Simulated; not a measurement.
# Te2Pt monolayer (1T): optical mode 5 Eu to Bu single part against strain, fitted and tested on a withheld row

System: Te2Pt monolayer (1T), 1 Pt and 2 Te in the cell. From the study “Te2Pt monolayer (1T): modes against uniaxial strain along a, the zigzag direction, with the width clamped”.

Method: DFT LDA, scalar-relativistic, plane waves, PAW; PAW set soft_1. Settings shared by all rows: cutoff 420 eV. The width is clamped, so the contraction across the strain that a free sheet shows is left out. These are harmonic frequencies at zero temperature: anharmonic shifts, linewidths and thermal expansion are left out. Spin-orbit coupling is left out, which can matter for the heavy elements here. The starting cell was built on a prototype and not taken from a measurement. The PAW files were made for PBE; the program adapts parts of them to the functional of the run, but their partial waves stay those of PBE, an approximation that was not tested in this session. Only the zone centre was solved, so an instability at another wavevector cannot show here.

Optical modes are counted from below at rest and tracked from member to member by their patterns, and modes that stay within 0.3 cm⁻¹ of each other stand once; the cell is clamped and the atoms are relaxed.

The table, with one value held back:

```
strain (%)  optical mode 5 Eu to Bu single part (cm⁻¹)
        -3                                      191.18
        -2                                      189.51
        -1                                      187.63
         0                                      185.52
         1                                      183.23
         2                                      180.68
         3                                           ?
         4                                      174.80
         5                                      171.44
```

Q: What optical mode 5 Eu to Bu single part should the row at strain = 3 % hold? Fit a suitable law to the other rows.

**Law.** A mode that keeps its pattern shifts smoothly with strain, linearly at first; a cubic holds the slope and its change. In symbols, ω = c0 + c1 x + c2 x² + c3 x³, x in %, with optical mode 5 Eu to Bu single part in cm⁻¹.

**Fit.** Least squares on 8 rows gives c0 = 185.537, c1 = -2.1962, c2 = -0.11205 and c3 = -0.0025083.

```csv
strain (%),computed,fit,computed − fit
-3,191.18,191.185,-0.005
-2,189.51,189.501,0.009
-1,187.63,187.624,0.006
0,185.52,185.537,-0.017
1,183.23,183.226,0.004
2,180.68,180.676,0.004
4,174.80,174.799,0.001
5,171.44,171.441,-0.001
```

At zero strain the mode shifts by -2.2 cm⁻¹, or -1.18 %, for each percent of strain.

**Prediction.** At strain = 3 % the law predicts 177.872 cm⁻¹. The computed value is 177.87 cm⁻¹, within one unit of its last digit of the prediction. The row lies between fitted rows, so this is an interpolation. The miss is of the size of the rounding of the printed values.

Wall times in the study that this comes from, which may hold more runs than are used here (LDA, Te2Pt, 3 atoms, cutoff 420 eV), all on 4 threads of Arm Neoverse V2, shared host:

| run | k-mesh | runs | wall time |
| --- | --- | --- | --- |
| cell relaxation | 6×6×1 | 1 | 9.1 s |
| cell relaxation | 9×9×1 | 2 | 7.8 to 15 s each |
| DFPT phonons | 9×9×1 | 9 | 67 s to 1.8 min each |
| relaxation of atoms | 9×9×1 | 8 | 27 to 30 s each |

[Logs are printed without paths, hosts, clocks, repeated set-up lines and the standing remarks that a program may print on its own settings, such as how far it seeks lower states.]

[Hosts, paths, dates, database ids (printed as entryN), source tags and the programs' standing remarks are cut or masked in the printed files.]
